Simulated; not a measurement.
# Molecular dynamics of random rock-salt alloy of CaS and PbS (64 atoms), part 2 of 2

How do the atoms of random rock-salt alloy of CaS and PbS (64 atoms) move, and what local order do they keep?

Kohn-Sham DFT, PBE, PAW (set soft_2), plane waves.

The cell: 20 Pb, 32 S and 12 Ca. The host structure and its lattice constant were typed by rule, without a check against the phase diagram. Only the Γ point is sampled, in a cell whose shortest periodic width is 12 Å. The levels lack spin–orbit coupling.

So far. Step 2 (Dynamics at 300 K): Over the second half of 180 fs the temperature averages 285 K with swings of 23 K r.m.s. From first frame to last S has the largest mean square displacement, 0.067 Å² at the end; the farthest move is 0.49 Å. The run spans 0.18 ps, too short for its means to be equilibrium values.

### 4. Single point at the last frame

The last frame is solved again with fuller output, to read the electronic structure of a thermally displaced geometry.

input.yaml

```yaml
crystal:
  lattice:
    - [11.6876, 0.0, 0.0]
    - [0.0, 11.6876, 0.0]
    - [0.0, 0.0, 11.6876]
  atoms:
    - { symbol: Pb, position: [0.98597, 0.00419, 0.00279] }
    - { symbol: S, position: [0.24657, 0.00505, 0.00628] }
    - { symbol: Pb, position: [0.00901, 0.26203, 0.23074] }
    - { symbol: S, position: [0.26784, 0.25503, 0.22158] }
    [... 54 atom lines left out ...]
    - { symbol: Ca, position: [0.49146, 0.74701, 0.73959] }
    - { symbol: S, position: [0.72854, 0.74926, 0.74235] }
    - { symbol: Pb, position: [0.75264, 0.51826, 0.7579] }
    - { symbol: S, position: [0.51562, 0.50282, 0.74657] }
    - { symbol: Pb, position: [0.75874, 0.74267, 0.48958] }
    - { symbol: S, position: [0.4997, 0.75164, 0.49027] }
kpoints:
  mp_grid: { grid: [1, 1, 1] }
hamiltonian:
  xc: pbe
scf:
  occupations: { method: gaussian, width: 0.05 }
output:
  forces: true
  stress: true
  populations: true
  dos:
    method: { smearing: { sigma: 0.15 } }
    de: 0.1
    projected: { site_lists: { Ca: [Ca], Pb: [Pb], S: [S] } }
  eigenvalues: true
  write_density: true
  write_potential: true
  volumetric_format: npy
  elf: true
```

Launch:

```
dft run input.yaml --threads 4 --pin off --max-ram 8192MiB --backend cpu --events-out ev --progress --plain --runs-dir out
```

Numbers of over 12 decimals in the logs are rounded to 6 here.

What it wrote:

```text
[...]
Crystal: 64 atoms, lattice volume = 1596.526 Å³
Basis set: ecut = 420 eV, 31343 PW (Γ), exchange–correlation on 160×160×160 points (8 copies of the dense FFT grid, shifted against one another)
Bands: 360, of which v1, the nominal top of the filled ones, is band 296 counted from 1 (295 counted from 0)
Symmetry: 1 space group operations
[...]
k-points: 1
[...]
SCF iter   1: F=—  HF=-288862.893146 eV  |F-HF|=—  |Δ(HF+E_count)|=         —  Δρ=4.86e-3  dr2=4.83e-1  ethr=1.77e-3  ⟨swp⟩=9.0  Hψ=1803  notcnv=0  defer=29
[...]
SCF iter   9: F=-288862.794916 eV  HF=-288862.794916 eV  |F-HF|=1.06e-8  |Δ(HF+E_count)|=   1.23e-7  Δρ=9.18e-7  dr2=3.38e-8  ethr=1.69e-11  ⟨swp⟩=20.0  Hψ=3248  notcnv=0
SCF 1 converged in 9 iterations: F = -288862.794916 eV  dr2 = 3.38e-8
[...]
SCF converged after 9 iterations
Free energy (F): -288862.794916 eV
[...]
Internal energy: -288862.794916 eV  (E = F + TS)
E sigma→0 (E₀):  -288862.794916 eV
Fermi energy:    8.424446 eV
[...]
--- Forces (eV/Å), atoms counted from 1 ---
  atom   1  Pb     0.26771199    -0.19539734     0.16930824
  atom   2  S      0.20552758    -0.69455485    -0.51716871
  atom   3  Pb    -0.29400292    -0.34314171     0.67083400
  atom   4  S     -0.72942157    -0.35441236     0.32810111
  atom   5  Ca     0.52417069    -0.10454728     0.44033027
  atom   6  S     -0.19144615     0.38434152    -0.00291073
  atom   7  Ca     0.40078412     0.89335184     0.07247912
  atom   8  S     -0.28550750     0.06342753     0.13773727
  atom   9  Pb    -0.16307903     0.20600796    -0.33771618
  atom  10  S      0.52580268     0.12602934     0.00672269
  atom  11  Ca    -0.16554392    -0.18295075    -0.68321955
  atom  12  S      0.32830206     0.39382680     0.26360139
  atom  13  Ca     0.46706270     0.17673783     0.00018599
  atom  14  S     -0.02601608     0.11577334     0.54775060
[...]
atom  63  Pb    -0.02584909     0.29507253     0.48125355
  atom  64  S      0.44096311    -0.08203198     0.14873480
  max |Σ_I F_I| component: 9.30e-5 eV/Å
--- Stress (GPa, compression-positive) ---
        2.575884      -0.066537      -0.005818
       -0.066537       4.096705       0.004571
       -0.005818       0.004571       3.661848
  P = ⅓ Tr σ = 3.4448 GPa (34.448 kbar)
--- Band table (eV) ---
[...]
--- Löwdin populations: 64 sites ---
  site symbol       q [e]
     0     Pb     13.4754
     1      S      7.0064
     2     Pb     13.4824
[...]
63      S      6.8474
  spilling = 0.008107 (of n_electrons = 592.000000)
```

Wall time 33 s (4 threads of Intel Xeon Platinum 8375C at 2.90GHz (Ice Lake), shared host); peak memory 2 GiB.

The run gave:

| Item | Value |
| --- | --- |
| free energy | -288862.7949 eV |
| free energy per atom | -4513.4812 eV/atom |
| SCF cycles | 9 |
| pressure | 3.445 GPa |
| r.m.s. force component | 0.3371 eV/Å |
| longest force | 1.39 eV/Å |
| Fermi energy | 8.424 eV |
| gap (highest filled to lowest empty level) | 1.2 eV |
| spilling of the projection | 0.008107 |

Length of the force by element:

| element | coordination | atoms | mean length of the force (eV/Å) | spread | least | most |
| --- | --- | --- | --- | --- | --- | --- |
| Ca | all | 12 | 0.669 | 0.349 | 0.203 | 1.39 |
| Pb | all | 20 | 0.492 | 0.202 | 0.0688 | 0.809 |
| S | all | 32 | 0.499 | 0.205 | 0.185 | 1.03 |

Löwdin charges by element (they lack the spilled electrons, 0.075 e an atom on average):

| element | coordination | atoms | mean charge (e) | spread | least | most |
| --- | --- | --- | --- | --- | --- | --- |
| Ca | all | 12 | 1.58 | 0.0114 | 1.56 | 1.60 |
| Pb | all | 20 | 0.515 | 0.0317 | 0.460 | 0.587 |
| S | all | 32 | -0.763 | 0.114 | -1.01 | -0.557 |

Charge against the make-up of the first shell:

| Pb neighbours of S | atoms | mean charge (e) |
| --- | --- | --- |
| 2 | 4 | -0.987 |
| 3 | 8 | -0.837 |
| 4 | 12 | -0.728 |
| 5 | 8 | -0.632 |

Density of states as counts of states in windows of 1 eV (from the Fermi level), total and the larger projections:

| from (eV) | to (eV) | total | S p | Pb p | Pb s | S s | Pb d |
| --- | --- | --- | --- | --- | --- | --- | --- |
| -18 | -17 | 179.1 | 0.4 | 0.1 | 0.0 | 0.6 | 177.9 |
| -17 | -16 | 20.9 | 0.0 | 0.0 | 0.0 | 0.0 | 20.8 |
| -16 | -15 | 0.0 | 0.0 | 0.0 | 0.0 | 0.0 | 0.0 |
| -15 | -14 | 0.1 | 0.0 | 0.0 | 0.0 | 0.0 | 0.0 |
| -14 | -13 | 11.9 | 0.1 | 1.0 | 1.6 | 8.0 | 0.1 |
| -13 | -12 | 48.2 | 0.2 | 4.8 | 1.6 | 39.5 | 0.6 |
| -12 | -11 | 3.8 | 0.0 | 0.2 | 0.1 | 3.4 | 0.1 |
| -11 | -10 | 0.0 | 0.0 | 0.0 | 0.0 | 0.0 | 0.0 |
| -10 | -9 | 4.0 | 1.0 | 0.0 | 2.7 | 0.2 | 0.0 |
| -9 | -8 | 26.7 | 4.9 | 0.2 | 19.1 | 2.3 | 0.0 |
| -8 | -7 | 9.3 | 1.2 | 0.1 | 6.4 | 1.6 | 0.0 |
| -7 | -6 | 0.1 | 0.0 | 0.0 | 0.0 | 0.0 | 0.0 |
| -6 | -5 | 5.2 | 3.0 | 2.0 | 0.1 | 0.0 | 0.0 |
| -5 | -4 | 28.5 | 18.8 | 8.6 | 0.1 | 0.2 | 0.0 |
| -4 | -3 | 53.6 | 41.2 | 8.1 | 0.6 | 0.7 | 0.1 |
| -3 | -2 | 69.3 | 60.8 | 3.8 | 1.3 | 0.4 | 0.2 |
| -2 | -1 | 27.0 | 21.1 | 1.3 | 3.5 | 0.1 | 0.1 |
| -1 | 0 | 8.4 | 5.6 | 0.4 | 2.0 | 0.0 | 0.0 |
| 0 | 1 | 8.0 | 1.0 | 5.3 | 0.0 | 1.1 | 0.0 |
| 1 | 2 | 27.6 | 3.2 | 16.3 | 0.1 | 2.0 | 0.0 |
| 2 | 3 | 50.2 | 7.1 | 27.7 | 0.1 | 1.1 | 0.0 |

Between -26 and -18 eV lie 72 more states.

The stored curve holds about 568 of the 592 electrons; the rest, give or take the few that broadening carries across the Fermi level, lie in deeper levels below its range.

The levels nearest the highest filled one (over half full), pooled over k-points and spins:

| level less the highest filled one (eV) | occupation |
| --- | --- |
| -0.629 | 2 |
| -0.497 | 2 |
| -0.300 | 2 |
| -0.211 | 2 |
| -0.125 | 2 |
| 0 | 2 |
| 1.20 | 0 |
| 1.28 | 0 |
| 1.31 | 0 |
| 1.34 | 0 |
| 1.84 | 0 |
| 1.88 | 0 |

Electrostatic potential energy in the ac plane at fractional y = 0.991, with atoms of Pb and S and Ca within 0.2 Å of it. With pseudopotentials it is smooth inside the atoms' cores, unlike the true potential.

Values in eV, 13 rows by 16 columns, each cell a mean:
```
-23   3   9 -10 -13   7   3 -22 -21   3   6 -16 -14   7  -1 -25
  7  10  10   8   8  10  10   7   7   9   8   1   1   8   9   7
-12   5   6 -14 -15   4   9  -9 -14   5  -3 -28 -28  -2  10  -2
-25  -5   2 -29 -31   0   7 -19 -24   2   0 -25 -25   1   9 -17
  0   8   9   2   1   8  10   7   6  10  10   7   7  10  10   5
-18   2   9  -2  -3   9   8  -3  -7   6   7 -10  -7  10   6 -15
-26 -10   5 -24 -25   3   4 -28 -34  -4   1 -24 -22   7   0 -29
-10   5  10   0  -1  10   8  -4  -8   5   9   4   5  11   8  -6
  5  10   8   2   2   9  10   4   3   9   6  -9  -8   7  11   8
-24  -3   1 -31 -29   2   6 -23 -25   2  -7 -28 -29  -3   9 -15
-16   3   5 -15 -14   5   9  -6  -9   8   4 -17 -16   5  10  -6
  1   9  10   5   5  10   9   5   5   9  10   6   7  10   8   0
-28   0   7 -20 -23   3   2 -26 -26   2   4 -21 -19   6  -6 -28
```
Columns run along a (11.7 Å; values clipped at the 3rd and 97th percentile), rows up along c (11.7 Å). Atoms in or near the plane, at fractional coordinates: Pb at (0.99, 0.00), S at (0.25, 0.01), Ca at (0.24, 0.24), S at (0.01, 0.24), Pb at (0.00, 0.50), S at (0.24, 0.49), Ca at (0.24, 0.74), S at (0.01, 0.74), Ca at (0.49, 0.00), S at (0.74, 0.00), Pb at (0.74, 0.25), S at (0.50, 0.25), Ca at (0.50, 0.49), S at (0.73, 0.51) and more.

ELF in the ac plane at fractional y = 0.991, with atoms of Pb and S and Ca within 0.2 Å of it. It is the smooth field of the valence electrons, not physical close to the nuclei.

Ten even steps from '0' (0.01) to '9' (0.86), each cell a mean:
```
144238986898328999813897469833431
443126999997203676302689998622444
211002466642001111100133433200122
554310011000147888741123333310134
999830478730279999973242114422589
369942899982389723894341003423897
149943899982289845994244234423896
999830478730269999973123443212699
665310011100025777631012221100246
322113678764100111001478887410123
344227999998302688513899899832343
014348952699417999933994049842430
024348953698417999942898579832441
443227999997302688511689998521344
221013677763100111100133433100122
554200011100147888741123333200235
999721588620379999973244234422699
369933999961399624984341003423897
149933999961389745984342114423896
899831478620279999972234444312699
665310122211125676631012222100246
321114789875100121001357775311233
343138998998305898403899899722442
034248941598329999823996259833410
```
Columns run along a (11.7 Å), rows up along c (11.7 Å). Atoms in or near the plane, at fractional coordinates: Pb at (0.99, 0.00), S at (0.25, 0.01), Ca at (0.24, 0.24), S at (0.01, 0.24), Pb at (0.00, 0.50), S at (0.24, 0.49), Ca at (0.24, 0.74), S at (0.01, 0.74), Ca at (0.49, 0.00), S at (0.74, 0.00), Pb at (0.74, 0.25), S at (0.50, 0.25), Ca at (0.50, 0.49), S at (0.73, 0.51) and more.

Mean Löwdin charges: Ca +1.58, Pb +0.51, S -0.76 e (they miss 0.81 % of the electrons, so they add up to more than the cell's charge). The charge on S changes by +0.115 e for each Pb neighbour that takes the place of another kind, on average. The largest share in the top eV of filled states is S p (75 % of the projected weight), and in the lowest eV of empty states Pb p (74 % of the projected weight).

The surroundings of S2, whose charge lies farthest from its element's mean, nearest first, numbered as they follow in the input and with coordinates relative to it.

| atom | x | y | z | distance (Å) | bonds | Löwdin charge (e) | Fx | Fy | Fz (eV/Å) |
| --- | --- | --- | --- | --- | --- | --- | --- | --- | --- |
| S2 | 0.00 | 0.00 | 0.00 | 0.00 | 6 | -1.01 | 0.21 | -0.69 | -0.52 |
| Ca7 | 0.12 | 2.62 | -0.24 | 2.64 | 6 | 1.57 | 0.40 | 0.89 | 0.07 |
| Ca5 | -0.09 | -0.04 | 2.76 | 2.76 | 6 | 1.60 | 0.52 | -0.10 | 0.44 |
| Ca33 | 2.85 | -0.16 | -0.11 | 2.86 | 6 | 1.59 | 0.14 | 0.09 | -0.12 |
| Pb23 | -0.09 | -2.98 | 0.11 | 2.99 | 6 | 0.46 | 0.02 | -0.18 | -0.36 |
| Pb1 | -3.05 | -0.01 | -0.04 | 3.05 | 6 | 0.52 | 0.27 | -0.20 | 0.17 |
| Ca13 | -0.02 | -0.21 | -3.12 | 3.12 | 6 | 1.57 | 0.47 | 0.18 | 0.00 |
| S8 | -2.56 | 2.70 | -0.29 | 3.74 | 6 | -0.74 | -0.29 | 0.06 | 0.14 |

The column of bonds counts only the pairs S-Pb within 3.64 Å, S-Ca within 3.52 Å; other neighbours, such as metal atoms beside each other in a compound, aren't counted, and periodic images can show an atom twice.

### 5. Outcome

| Property | Result |
| --- | --- |
| mean temperature, second half | 285.3 K |
| temperature swing, second half | 23.27 K |
| mean pressure, second half | 3.491 GPa |
| free energy per atom | -4513.4812 eV/atom |
| density | 5.877 g/cm³ |
| pressure | 3.445 GPa |
| r.m.s. force component | 0.3371 eV/Å |
| gap (highest filled to lowest empty level) | 1.2 eV |
| wall time of the 2 DFT runs | 19 min |

In words: Over the second half of 180 fs the temperature averages 285 K with swings of 23 K r.m.s. The run spans 0.18 ps, too short for its means to be equilibrium values. With the cutoffs above, all Ca atoms have 6, all Pb atoms have 6 and all S atoms have 6 bonded neighbours. The highest filled and lowest empty levels differ by 1.20 eV at Γ alone; the mesh holds the band edges only if they fold onto it, so the gap at this level can be narrower or closed.

Caveats: The pressure of 3.4 GPa is that of one thermal frame at a volume set beforehand, without the kinetic term.

[Logs are printed without paths, hosts, clocks, repeated set-up lines and the standing remarks that a program may print on its own settings, such as how far it seeks lower states.]

[Hosts, paths, dates, database ids (printed as entryN), source tags and the programs' standing remarks are cut or masked in the printed files.]
